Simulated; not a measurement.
# A breaking trace: apex to apex contact, between Cu (111) faces with pyramids, part 4 of 6

Aim: conductance and force as the electrodes are drawn apart.

DFT PBE, plane waves, PAW; relaxation of a junction, electrodes held but for their tips (the session's first sound run).

So far, conductance of the junction (G₀): step 3 (transmission between the leads, displacement -1 Å) 1.01; step 5 (displacement -0.7 Å) 1.00.

## 7. Transmission, displacement -0.4 Å

This step: DFT PBE, plane waves, PAW; transmission of a junction between electrodes.

The transmission is computed for this geometry in the same way.

The input, input.yaml:

```yaml
crystal:
  lattice:
    - [7.7003928471, 0.0, 0.0]
    - [3.8501964236, 6.6687358247, 0.0]
    - [0.0, 0.0, 20.4787417418]
  atoms:
    - { symbol: Cu, position: [0.722222222, 0.722222222, -1.0e-10] }
    - { symbol: Cu, position: [0.722222222, 0.055555556, -1.0e-10] }
    - { symbol: Cu, position: [0.722222222, 0.388888889, -1.0e-10] }
    - { symbol: Cu, position: [0.055555556, 0.722222222, -1.0e-10] }
    - { symbol: Cu, position: [0.0555555557, 0.0555555557, -1.0e-10] }
    - { symbol: Cu, position: [0.0555555557, 0.3888888887, -1.0e-10] }
    - { symbol: Cu, position: [0.388888889, 0.722222222, -1.0e-10] }
    - { symbol: Cu, position: [0.3888888887, 0.0555555557, -1.0e-10] }
    - { symbol: Cu, position: [0.388888889, 0.388888889, -1.0e-10] }
    - { symbol: Cu, position: [0.8333333333, 0.8333333333, 0.1023393674] }
    - { symbol: Cu, position: [0.833333333, 0.166666667, 0.1023393674] }
    - { symbol: Cu, position: [0.833333333, 0.5, 0.1023393674] }
    - { symbol: Cu, position: [0.166666667, 0.833333333, 0.1023393674] }
    - { symbol: Cu, position: [0.1666666667, 0.1666666667, 0.1023393674] }
    - { symbol: Cu, position: [0.166666667, 0.5, 0.1023393674] }
    - { symbol: Cu, position: [0.5, 0.833333333, 0.1023393674] }
    - { symbol: Cu, position: [0.5, 0.166666667, 0.1023393674] }
    - { symbol: Cu, position: [0.5, 0.5, 0.1023393674] }
    - { symbol: Cu, position: [0.9444444443, 0.9444444443, 0.2046787349] }
    - { symbol: Cu, position: [0.944444444, 0.277777778, 0.2046787349] }
    - { symbol: Cu, position: [0.9444444443, 0.6111111113, 0.2046787349] }
    - { symbol: Cu, position: [0.277777778, 0.944444444, 0.2046787349] }
    - { symbol: Cu, position: [0.277777778, 0.277777778, 0.2046787349] }
    - { symbol: Cu, position: [0.277777778, 0.611111111, 0.2046787349] }
    - { symbol: Cu, position: [0.6111111113, 0.9444444443, 0.2046787349] }
    - { symbol: Cu, position: [0.611111111, 0.277777778, 0.2046787349] }
    - { symbol: Cu, position: [0.611111111, 0.611111111, 0.2046787349] }
    - { symbol: Cu, position: [0.390604666, 0.390604666, 0.2999139897] }
    - { symbol: Cu, position: [0.718790668, 0.390604666, 0.2999139897] }
    - { symbol: Cu, position: [0.390604666, 0.718790668, 0.2999139897] }
    - { symbol: Cu, position: [0.5, 0.5, 0.3926401927] }
    - { symbol: Cu, position: [0.5, 0.5, 0.50502044] }
    - { symbol: Cu, position: [0.609395334, 0.609395334, 0.597746643] }
    - { symbol: Cu, position: [0.281209332, 0.609395334, 0.597746643] }
    - { symbol: Cu, position: [0.609395334, 0.281209332, 0.597746643] }
    - { symbol: Cu, position: [0.388888889, 0.388888889, 0.6929818979] }
    - { symbol: Cu, position: [0.388888889, 0.722222222, 0.6929818979] }
    - { symbol: Cu, position: [0.3888888887, 0.0555555557, 0.6929818979] }
    - { symbol: Cu, position: [0.722222222, 0.388888889, 0.6929818979] }
    - { symbol: Cu, position: [0.722222222, 0.722222222, 0.6929818979] }
    - { symbol: Cu, position: [0.722222222, 0.055555556, 0.6929818979] }
    - { symbol: Cu, position: [0.0555555557, 0.3888888887, 0.6929818979] }
    - { symbol: Cu, position: [0.055555556, 0.722222222, 0.6929818979] }
    - { symbol: Cu, position: [0.0555555557, 0.0555555557, 0.6929818979] }
    - { symbol: Cu, position: [0.5, 0.5, 0.7953212654] }
    - { symbol: Cu, position: [0.5, 0.833333333, 0.7953212654] }
    - { symbol: Cu, position: [0.5, 0.166666667, 0.7953212654] }
    - { symbol: Cu, position: [0.833333333, 0.5, 0.7953212654] }
    - { symbol: Cu, position: [0.8333333333, 0.8333333333, 0.7953212654] }
    - { symbol: Cu, position: [0.833333333, 0.166666667, 0.7953212654] }
    - { symbol: Cu, position: [0.166666667, 0.5, 0.7953212654] }
    - { symbol: Cu, position: [0.166666667, 0.833333333, 0.7953212654] }
    - { symbol: Cu, position: [0.1666666667, 0.1666666667, 0.7953212654] }
    - { symbol: Cu, position: [0.611111111, 0.611111111, 0.8976606329] }
    - { symbol: Cu, position: [0.6111111113, 0.9444444443, 0.8976606329] }
    - { symbol: Cu, position: [0.611111111, 0.277777778, 0.8976606329] }
    - { symbol: Cu, position: [0.9444444443, 0.6111111113, 0.8976606329] }
    - { symbol: Cu, position: [0.9444444443, 0.9444444443, 0.8976606329] }
    - { symbol: Cu, position: [0.944444444, 0.277777778, 0.8976606329] }
    - { symbol: Cu, position: [0.277777778, 0.611111111, 0.8976606329] }
    - { symbol: Cu, position: [0.277777778, 0.944444444, 0.8976606329] }
    - { symbol: Cu, position: [0.277777778, 0.277777778, 0.8976606329] }
kpoints:
  mp_grid: { grid: [4, 4, 1] }
scf:
  occupations: { method: fermi_dirac, width: 0.1 }
hamiltonian:
  xc: pbe
output:
  transmission:
    leads: [[53, 0]]
    e_range: [-0.28, 0.28]
    de: 0.035
    kmesh: [4, 4]
  write_potential: true
  write_density: true
  volumetric_format: npy
```

Command:

```console
$ dft run input.yaml --threads 8 --pin off --max-ram 20480MiB --backend cpu --events-out ev --progress --plain --runs-dir out
```

Numbers of over 12 decimals in the logs are rounded to 6 here.

The log of the run:

```text
[...]
Crystal: 62 atoms, lattice volume = 1051.622 Å³
Basis set: ecut = 420 eV, 20571 PW (Γ)
Bands: 707, of which v1, the nominal top of the filled ones, is band 589 counted from 1 (588 counted from 0)
Symmetry: 12 space group operations
[...]
k-points: 4 of 16
[...]
--- Transmission ---
  basis      : 451 plane waves across, 26 finite elements along
  points     : 4, standing for a mesh of 4 x 4
[...]
filled         : 18.7 meV over the level at which it is neutral
    channels       : 7.312500e0 a spin
[...]
junction   : crystal 0 to crystal 0, -0.35 to 18.03 Å
    transmission   : 1.034472e0 a spin
[...]
resistance     : 5.6896e-3 Ω µm² beyond half of each lead's own
[key lines of the parts left out:]
SCF converged after 11 iterations
Free energy (F): -410748.019749 eV
Fermi energy:    10.302269 eV
```

Run time: 9.8 min. Hardware: 8 threads of Intel Xeon at 2.70GHz, shared host; peak memory 11 GiB.

Table of transmission, one spin by energy, zero at the Fermi level:

| energy (eV) | transmission, one spin |
| --- | --- |
| -0.280 | 1.00 |
| -0.245 | 0.986 |
| -0.210 | 0.965 |
| -0.175 | 0.928 |
| -0.140 | 0.844 |
| -0.105 | 0.761 |
| -0.070 | 0.851 |
| -0.035 | 0.967 |
| 0.000 | 1.03 |
| 0.035 | 1.05 |
| 0.070 | 1.05 |
| 0.105 | 1.04 |
| 0.140 | 1.03 |
| 0.175 | 1.02 |
| 0.210 | 1.02 |
| 0.245 | 1.02 |
| 0.280 | 1.02 |

The conductance is 1.00 G₀. The conductance is 1.0 times that of the last run that gave one. The lead's Hamiltonian steps by 27.2 meV, which the program calls too much for a lead. The largest term of the program's error estimate is 8 %, from the steps of its leads' Hamiltonians or their offsets.

## 8. Relaxation of the scattering region, displacement -0.1 Å

This step: DFT PBE, plane waves, PAW; relaxation of a junction, electrodes held but for their tips.

The electrodes are moved to a displacement of -0.1 Å, starting from the last relaxed geometry, with the added length put in thirds behind each tip atom and into one gap between the tips; the free atoms then relax.

The cell differs from the one that the last finished run ended in (c 20.479 → 20.779 Å).

The input, input.yaml:

```yaml
crystal:
  lattice:
    - [7.7003928471, 0.0, 0.0]
    - [3.8501964236, 6.6687358247, 0.0]
    - [0.0, 0.0, 20.7787417418]
  atoms:
    - { symbol: Cu, position: [0.722222222, 0.722222222, 0.0] }
    - { symbol: Cu, position: [0.722222222, 0.055555556, 0.0] }
    - { symbol: Cu, position: [0.722222222, 0.388888889, 0.0] }
    - { symbol: Cu, position: [0.055555556, 0.722222222, 0.0] }
    - { symbol: Cu, position: [0.055555556, 0.055555556, 0.0] }
    - { symbol: Cu, position: [0.055555556, 0.388888889, 0.0] }
    - { symbol: Cu, position: [0.388888889, 0.722222222, 0.0] }
    - { symbol: Cu, position: [0.388888889, 0.055555556, 0.0] }
    - { symbol: Cu, position: [0.388888889, 0.388888889, 0.0] }
    - { symbol: Cu, position: [0.833333333, 0.833333333, 0.100861809] }
    - { symbol: Cu, position: [0.833333333, 0.166666667, 0.100861809] }
    - { symbol: Cu, position: [0.833333333, 0.5, 0.100861809] }
    - { symbol: Cu, position: [0.166666667, 0.833333333, 0.100861809] }
    - { symbol: Cu, position: [0.166666667, 0.166666667, 0.100861809] }
    - { symbol: Cu, position: [0.166666667, 0.5, 0.100861809] }
    - { symbol: Cu, position: [0.5, 0.833333333, 0.100861809] }
    - { symbol: Cu, position: [0.5, 0.166666667, 0.100861809] }
    - { symbol: Cu, position: [0.5, 0.5, 0.100861809] }
    - { symbol: Cu, position: [0.944444444, 0.944444444, 0.201723617] }
    - { symbol: Cu, position: [0.944444444, 0.277777778, 0.201723617] }
    - { symbol: Cu, position: [0.944444444, 0.611111111, 0.201723617] }
    - { symbol: Cu, position: [0.277777778, 0.944444444, 0.201723617] }
    - { symbol: Cu, position: [0.277777778, 0.277777778, 0.201723617] }
    - { symbol: Cu, position: [0.277777778, 0.611111111, 0.201723617] }
    - { symbol: Cu, position: [0.611111111, 0.944444444, 0.201723617] }
    - { symbol: Cu, position: [0.611111111, 0.277777778, 0.201723617] }
    - { symbol: Cu, position: [0.611111111, 0.611111111, 0.201723617] }
    - { symbol: Cu, position: [0.390604666, 0.390604666, 0.295583882] }
    - { symbol: Cu, position: [0.718790668, 0.390604666, 0.295583882] }
    - { symbol: Cu, position: [0.390604666, 0.718790668, 0.295583882] }
    - { symbol: Cu, position: [0.5, 0.5, 0.39178393] }
    - { symbol: Cu, position: [0.5, 0.5, 0.507354261] }
    - { symbol: Cu, position: [0.609395334, 0.609395334, 0.60355431] }
    - { symbol: Cu, position: [0.281209332, 0.609395334, 0.60355431] }
    - { symbol: Cu, position: [0.609395334, 0.281209332, 0.60355431] }
    - { symbol: Cu, position: [0.388888889, 0.388888889, 0.697414574] }
    - { symbol: Cu, position: [0.388888889, 0.722222222, 0.697414574] }
    - { symbol: Cu, position: [0.388888889, 0.055555556, 0.697414574] }
    - { symbol: Cu, position: [0.722222222, 0.388888889, 0.697414574] }
    - { symbol: Cu, position: [0.722222222, 0.722222222, 0.697414574] }
    - { symbol: Cu, position: [0.722222222, 0.055555556, 0.697414574] }
    - { symbol: Cu, position: [0.055555556, 0.388888889, 0.697414574] }
    - { symbol: Cu, position: [0.055555556, 0.722222222, 0.697414574] }
    - { symbol: Cu, position: [0.055555556, 0.055555556, 0.697414574] }
    - { symbol: Cu, position: [0.5, 0.5, 0.798276383] }
    - { symbol: Cu, position: [0.5, 0.833333333, 0.798276383] }
    - { symbol: Cu, position: [0.5, 0.166666667, 0.798276383] }
    - { symbol: Cu, position: [0.833333333, 0.5, 0.798276383] }
    - { symbol: Cu, position: [0.833333333, 0.833333333, 0.798276383] }
    - { symbol: Cu, position: [0.833333333, 0.166666667, 0.798276383] }
    - { symbol: Cu, position: [0.166666667, 0.5, 0.798276383] }
    - { symbol: Cu, position: [0.166666667, 0.833333333, 0.798276383] }
    - { symbol: Cu, position: [0.166666667, 0.166666667, 0.798276383] }
    - { symbol: Cu, position: [0.611111111, 0.611111111, 0.899138192] }
    - { symbol: Cu, position: [0.611111111, 0.944444444, 0.899138192] }
    - { symbol: Cu, position: [0.611111111, 0.277777778, 0.899138192] }
    - { symbol: Cu, position: [0.944444444, 0.611111111, 0.899138192] }
    - { symbol: Cu, position: [0.944444444, 0.944444444, 0.899138192] }
    - { symbol: Cu, position: [0.944444444, 0.277777778, 0.899138192] }
    - { symbol: Cu, position: [0.277777778, 0.611111111, 0.899138192] }
    - { symbol: Cu, position: [0.277777778, 0.944444444, 0.899138192] }
    - { symbol: Cu, position: [0.277777778, 0.277777778, 0.899138192] }
kpoints:
  mp_grid: { grid: [2, 2, 1] }
scf:
  occupations: { method: fermi_dirac, width: 0.1 }
hamiltonian:
  xc: pbe
relax:
  constraints:
    - { sites: [0, 1, 2, 3, 4, 5, 6, 7, 8, 9, 10, 11, 12, 13, 14, 15, 16, 17, 18, 19, 20, 21, 22, 23, 24, 25, 26, 35, 36, 37, 38, 39, 40, 41, 42, 43, 44, 45, 46, 47, 48, 49, 50, 51, 52, 53, 54, 55, 56, 57, 58, 59, 60, 61] }
  f_tol: 0.06
  max_steps: 35
basis:
  ecutwfc: "350 eV"
```

The log of the run:

```text
[...]
Crystal: 62 atoms, lattice volume = 1067.028 Å³
Basis set: ecut = 350 eV, 15933 PW (Γ), exchange–correlation on 96×96×256 points (8 copies of the dense FFT grid, shifted against one another)
Bands: 707, of which v1, the nominal top of the filled ones, is band 589 counted from 1 (588 counted from 0)
Symmetry: 12 space group operations
[...]
k-points: 2 of 4
[...]
- { symbol: Cu, position: [0.055556, 0.388889, -1.6129032876313706e-10] }
    - { symbol: Cu, position: [0.388889, 0.722222, -1.6129032876313706e-10] }
    - { symbol: Cu, position: [0.388889, 0.055556, -1.6129032876313706e-10] }
[...]
- { symbol: Cu, position: [0.944444444, 0.277778, 0.899138] }
    - { symbol: Cu, position: [0.277777778, 0.611111, 0.899138] }
    - { symbol: Cu, position: [0.277778, 0.944444, 0.899138] }
    - { symbol: Cu, position: [0.277778, 0.277778, 0.899138] }
[key lines of the parts left out:]
SCF converged after 8 iterations
Free energy (F): -410745.783781 eV
Fermi energy:    10.123706 eV
```

Run time: 53 s. Hardware: 8 threads; peak memory 4.6 GiB; 5.8 min of CPU time.

The steps of the relaxation:

| step | energy less that of the first step (eV) | largest force component (eV/Å) |
| --- | --- | --- |
| 1 | 0.0000 | 0.1949 |
| 2 | -0.0131 | 0.1234 |
| 3 | -0.0225 | 0.0081 |

Forces are held to the 12 operations that the run works with; a distortion that breaks them can't arise in this run.

The atoms that moved most (Å):

| atom | dx | dy | dz | length |
| --- | --- | --- | --- | --- |
| Cu33 | -0.015 | -0.009 | -0.026 | 0.031 |
| Cu34 | 0.015 | -0.009 | -0.026 | 0.031 |
| Cu35 | 0.000 | 0.017 | -0.026 | 0.031 |
| Cu28 | 0.015 | 0.009 | 0.026 | 0.031 |
| Cu30 | 0.000 | -0.017 | 0.026 | 0.031 |
| Cu29 | -0.015 | 0.009 | 0.026 | 0.031 |

The largest force component on a free atom ends at 0.008 eV/Å, under the limit of 0.06. 

## 9. Transmission between the leads, displacement -0.1 Å

This step: DFT PBE, plane waves, PAW; transmission of a junction between electrodes.

The transmission is computed for this geometry in the same way.

The input, input.yaml:

```yaml
crystal:
  lattice:
    - [7.7003928471, 0.0, 0.0]
    - [3.8501964236, 6.6687358247, 0.0]
    - [0.0, 0.0, 20.7787417418]
  atoms:
    - { symbol: Cu, position: [0.722222222, 0.722222222, -2.0e-10] }
    - { symbol: Cu, position: [0.722222222, 0.055555556, -2.0e-10] }
    - { symbol: Cu, position: [0.722222222, 0.388888889, -2.0e-10] }
    - { symbol: Cu, position: [0.055555556, 0.722222222, -2.0e-10] }
    - { symbol: Cu, position: [0.0555555557, 0.0555555557, -2.0e-10] }
    - { symbol: Cu, position: [0.0555555557, 0.3888888887, -2.0e-10] }
    - { symbol: Cu, position: [0.388888889, 0.722222222, -2.0e-10] }
    - { symbol: Cu, position: [0.3888888887, 0.0555555557, -2.0e-10] }
    - { symbol: Cu, position: [0.388888889, 0.388888889, -2.0e-10] }
    - { symbol: Cu, position: [0.8333333333, 0.8333333333, 0.1008618088] }
    - { symbol: Cu, position: [0.833333333, 0.166666667, 0.1008618088] }
    - { symbol: Cu, position: [0.833333333, 0.5, 0.1008618088] }
    - { symbol: Cu, position: [0.166666667, 0.833333333, 0.1008618088] }
    - { symbol: Cu, position: [0.1666666667, 0.1666666667, 0.1008618088] }
    - { symbol: Cu, position: [0.166666667, 0.5, 0.1008618088] }
    - { symbol: Cu, position: [0.5, 0.833333333, 0.1008618088] }
    - { symbol: Cu, position: [0.5, 0.166666667, 0.1008618088] }
    - { symbol: Cu, position: [0.5, 0.5, 0.1008618088] }
    - { symbol: Cu, position: [0.9444444443, 0.9444444443, 0.2017236173] }
    - { symbol: Cu, position: [0.944444444, 0.277777778, 0.2017236173] }
    - { symbol: Cu, position: [0.9444444443, 0.6111111113, 0.2017236173] }
    - { symbol: Cu, position: [0.277777778, 0.944444444, 0.2017236173] }
    - { symbol: Cu, position: [0.277777778, 0.277777778, 0.2017236173] }
    - { symbol: Cu, position: [0.277777778, 0.611111111, 0.2017236173] }
    - { symbol: Cu, position: [0.6111111113, 0.9444444443, 0.2017236173] }
    - { symbol: Cu, position: [0.611111111, 0.277777778, 0.2017236173] }
    - { symbol: Cu, position: [0.611111111, 0.611111111, 0.2017236173] }
    - { symbol: Cu, position: [0.3918793173, 0.3918793173, 0.2968343901] }
    - { symbol: Cu, position: [0.7162413654, 0.3918793173, 0.2968343901] }
    - { symbol: Cu, position: [0.3918793173, 0.7162413654, 0.2968343901] }
    - { symbol: Cu, position: [0.5, 0.5, 0.3919427429] }
    - { symbol: Cu, position: [0.5, 0.5, 0.5071954488] }
    - { symbol: Cu, position: [0.6081206827, 0.6081206827, 0.6023038016] }
    - { symbol: Cu, position: [0.2837586346, 0.6081206827, 0.6023038016] }
    - { symbol: Cu, position: [0.6081206827, 0.2837586346, 0.6023038016] }
    - { symbol: Cu, position: [0.388888889, 0.388888889, 0.6974145743] }
    - { symbol: Cu, position: [0.388888889, 0.722222222, 0.6974145743] }
    - { symbol: Cu, position: [0.3888888887, 0.0555555557, 0.6974145743] }
    - { symbol: Cu, position: [0.722222222, 0.388888889, 0.6974145743] }
    - { symbol: Cu, position: [0.722222222, 0.722222222, 0.6974145743] }
    - { symbol: Cu, position: [0.722222222, 0.055555556, 0.6974145743] }
    - { symbol: Cu, position: [0.0555555557, 0.3888888887, 0.6974145743] }
    - { symbol: Cu, position: [0.055555556, 0.722222222, 0.6974145743] }
    - { symbol: Cu, position: [0.0555555557, 0.0555555557, 0.6974145743] }
    - { symbol: Cu, position: [0.5, 0.5, 0.7982763828] }
    - { symbol: Cu, position: [0.5, 0.833333333, 0.7982763828] }
    - { symbol: Cu, position: [0.5, 0.166666667, 0.7982763828] }
    - { symbol: Cu, position: [0.833333333, 0.5, 0.7982763828] }
    - { symbol: Cu, position: [0.8333333333, 0.8333333333, 0.7982763828] }
    - { symbol: Cu, position: [0.833333333, 0.166666667, 0.7982763828] }
    - { symbol: Cu, position: [0.166666667, 0.5, 0.7982763828] }
    - { symbol: Cu, position: [0.166666667, 0.833333333, 0.7982763828] }
    - { symbol: Cu, position: [0.1666666667, 0.1666666667, 0.7982763828] }
    - { symbol: Cu, position: [0.611111111, 0.611111111, 0.8991381918] }
    - { symbol: Cu, position: [0.6111111113, 0.9444444443, 0.8991381918] }
    - { symbol: Cu, position: [0.611111111, 0.277777778, 0.8991381918] }
    - { symbol: Cu, position: [0.9444444443, 0.6111111113, 0.8991381918] }
    - { symbol: Cu, position: [0.9444444443, 0.9444444443, 0.8991381918] }
    - { symbol: Cu, position: [0.944444444, 0.277777778, 0.8991381918] }
    - { symbol: Cu, position: [0.277777778, 0.611111111, 0.8991381918] }
    - { symbol: Cu, position: [0.277777778, 0.944444444, 0.8991381918] }
    - { symbol: Cu, position: [0.277777778, 0.277777778, 0.8991381918] }
kpoints:
  mp_grid: { grid: [4, 4, 1] }
scf:
  occupations: { method: fermi_dirac, width: 0.1 }
hamiltonian:
  xc: pbe
output:
  transmission:
    leads: [[53, 0]]
    e_range: [-0.28, 0.28]
    de: 0.035
    kmesh: [4, 4]
  write_potential: true
  write_density: true
  volumetric_format: npy
```

The log of the run:

```text
[...]
Crystal: 62 atoms, lattice volume = 1067.028 Å³
Basis set: ecut = 420 eV, 20835 PW (Γ)
Bands: 707, of which v1, the nominal top of the filled ones, is band 589 counted from 1 (588 counted from 0)
Symmetry: 12 space group operations
[...]
k-points: 4 of 16
[...]
--- Transmission ---
  basis      : 451 plane waves across, 26 finite elements along
  points     : 4, standing for a mesh of 4 x 4
[...]
filled         : 19.9 meV over the level at which it is neutral
    channels       : 7.312500e0 a spin
[...]
junction   : crystal 0 to crystal 0, -0.35 to 18.33 Å
    transmission   : 1.016656e0 a spin
[...]
resistance     : 5.8151e-3 Ω µm² beyond half of each lead's own
[key lines of the parts left out:]
SCF converged after 11 iterations
Free energy (F): -410748.011923 eV
Fermi energy:    10.090262 eV
```

Elapsed: 9.5 min, on 8 threads; peak memory 11 GiB; 61 min of CPU time.

Transmission, one spin against energy, zero at the Fermi level:

| energy (eV) | transmission, one spin |
| --- | --- |
| -0.280 | 0.974 |
| -0.245 | 0.958 |
| -0.210 | 0.936 |
| -0.175 | 0.899 |
| -0.140 | 0.813 |
| -0.105 | 0.757 |
| -0.070 | 0.894 |
| -0.035 | 1.00 |
| 0.000 | 1.02 |
| 0.035 | 1.01 |
| 0.070 | 0.973 |
| 0.105 | 0.955 |
| 0.140 | 0.943 |
| 0.175 | 0.936 |
| 0.210 | 0.932 |
| 0.245 | 0.930 |
| 0.280 | 0.933 |

The conductance is 0.986 G₀. The conductance is 0.98 times that of the last run that gave one. The lead's Hamiltonian steps by 27.2 meV, which the program calls too much for a lead. The largest term of the program's error estimate is 10 %, from the k-mesh.

(Part 4 of 6 ends here.)

[Logs are printed without paths, hosts, clocks, repeated set-up lines and the standing remarks that a program may print on its own settings, such as how far it seeks lower states.]

[Hosts, paths, dates, database ids (printed as entryN), source tags and the programs' standing remarks are cut or masked in the printed files.]
